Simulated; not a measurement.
## 1T-CrSTe monolayer: dipole of the cell against applied field, fitted and tested on a withheld row

System: 1T-CrSTe monolayer, 1 Te, 1 Cr and 1 S in the cell. Cell as run: a = 3.389, b = 3.389, c = 21.248 Å, angles 90.0, 90.0, 120.0°, 3 atoms. From the study “1T-CrSTe monolayer in a perpendicular field”.

Method: plane-wave DFT, LDA+U, built-in PAW; response to a field along the normal, atoms held. The program's warnings: filled band counts differ across k points, stability check not made and xc potential rough in thin density. There is no gap over 0.03 eV, with or without the field. Spin-orbit coupling is left out, which matters for the bands of elements this heavy.

The table, with one value held back:

```csv
applied field (V/Å),dipole of the cell (e·Å)
-0.05,-0.0816
0,-0.0662
0.05,-0.0508
0.1,-0.0354
0.2,?
0.3,0.0263
```

Choose a law, fit it, and give the withheld dipole of the cell (applied field = 0.2 V/Å).

**Law.** In a weak field the induced dipole is proportional to the field, so the points should lie on a straight line whose intercept is the permanent dipole. In symbols, p = c0 + c1 F, with dipole of the cell in e·Å.

**Fit.** Least squares on 5 rows: the means are 0.08 for F and -0.04154 for the value; the sums about the means are Sxx = 0.073 and Sxy = 0.022506. So c1 = Sxy/Sxx = 0.308301 and c0 = -0.04154 − c1 × 0.08 = -0.066204.

```csv
applied field (V/Å),computed,fit,computed − fit
-0.05,-0.0816,-0.08162,0.00002
0,-0.0662,-0.06620,0.00000
0.05,-0.0508,-0.05079,-0.00001
0.1,-0.0354,-0.03537,-0.00003
0.3,0.0263,0.02629,0.00001
```

The slope, 0.308 e Å²/V, is the response of the cell; times 14.40 eV Å it is a polarisability volume α of 4.44 Å³. Over the cell's area of 9.949 Å², 4πα/A = 5.61 Å, which in a slab model is d (1 − 1/ε).

**Prediction.** At applied field = 0.2 V/Å the law predicts -0.00454 e·Å. The computed value is -0.0046 e·Å, within one unit of its last digit of the prediction. The row lies between fitted rows, so this is an interpolation. The miss is of the size of the rounding of the printed values.

Wall times in the study that this comes from, which may hold more runs than are used here (LDA+U, spin-polarised, CrTeS, 3 atoms, k-mesh 18×18×1, cutoff 420 eV), all on 4 threads of Arm Neoverse V2, shared host:

| run | runs | wall time |
| --- | --- | --- |
| SCF, bands and DOS | 2 | 25 s each |
| SCF and bands | 4 | 20 s each |

[Logs are printed without paths, hosts, clocks, repeated set-up lines and the standing remarks that a program may print on its own settings, such as how far it seeks lower states.]

[Hosts, paths, dates, database ids (printed as entryN), source tags and the programs' standing remarks are cut or masked in the printed files.]

[Maps of the electrostatic potential energy from the program leave out the sawtooth potential of an applied field or a dipole correction, so their vacuum need not be flat; planar profiles and work functions include it.]
